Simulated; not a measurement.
```json
{"subject": "Bi monolayer: from the cell to its phonons", "lattice_ang": [[4.3403, -0.0, 0.0], [-2.1702, 3.7588, 0.0], [0.0, 0.0, 27.26]], "atoms": [["Bi", 0.3333, 0.6667, 0.3985], ["Bi", 0.6667, 0.3333, 0.3352]], "method": "DFT PBE, scalar-relativistic, plane waves, PAW", "program": "unnamed code", "settings_of_one_run": "cutoff 420 eV, 9×9×1 k-mesh, 3×3×1 q-mesh, fixed occupations", "cost": "5 runs, 5.9 min in all on 8 threads of Arm Neoverse V1, shared host (the runs of this entry)", "notes": "Values taken over the cell’s volume include its vacuum. The program’s warnings: symmetry narrowed by fft grid. In a sheet or slab the interpolated bending branch near Γ is rough, since the rotational sum rule isn’t imposed. Spin-orbit coupling is left out, which can matter for the heavy elements here. The starting cell was built on a prototype and not taken from a measurement. These are harmonic frequencies at zero temperature: anharmonic shifts, linewidths and thermal expansion are left out.", "results": {"space_group_after_relaxation_within_0p01_a": "P-3m1", "area_per_atom": "8.16 Å²", "gap_on_the_k_mesh": "0.578 eV", "highest_optical_mode_at_the_zone_centre_no_lo_to_term": "140 cm⁻¹", "lowest_optical_zone_centre_mode": "112 cm⁻¹", "largest_born_charge_third_of_the_trace": "0 e", "lowest_mode_on_the_q_mesh_acoustic_modes_at_gamma_apart": "14.6 cm⁻¹", "highest_frequency_on_the_path_or_at_a_solved_wavevector": "140 cm⁻¹", "zero_point_energy_per_atom": "13.0 meV", "heat_capacity_at_300_k": "24.6 J/(mol atoms K)", "vibrational_entropy_at_300_k": "60.3 J/(mol atoms K)", "imaginary_modes_on_the_3x3x1_q_mesh": "none"}}
```

[Logs are printed without paths, hosts, clocks, repeated set-up lines and the standing remarks that a program may print on its own settings, such as how far it seeks lower states.]

[Hosts, paths, dates, database ids (printed as entryN), source tags and the programs' standing remarks are cut or masked in the printed files.]
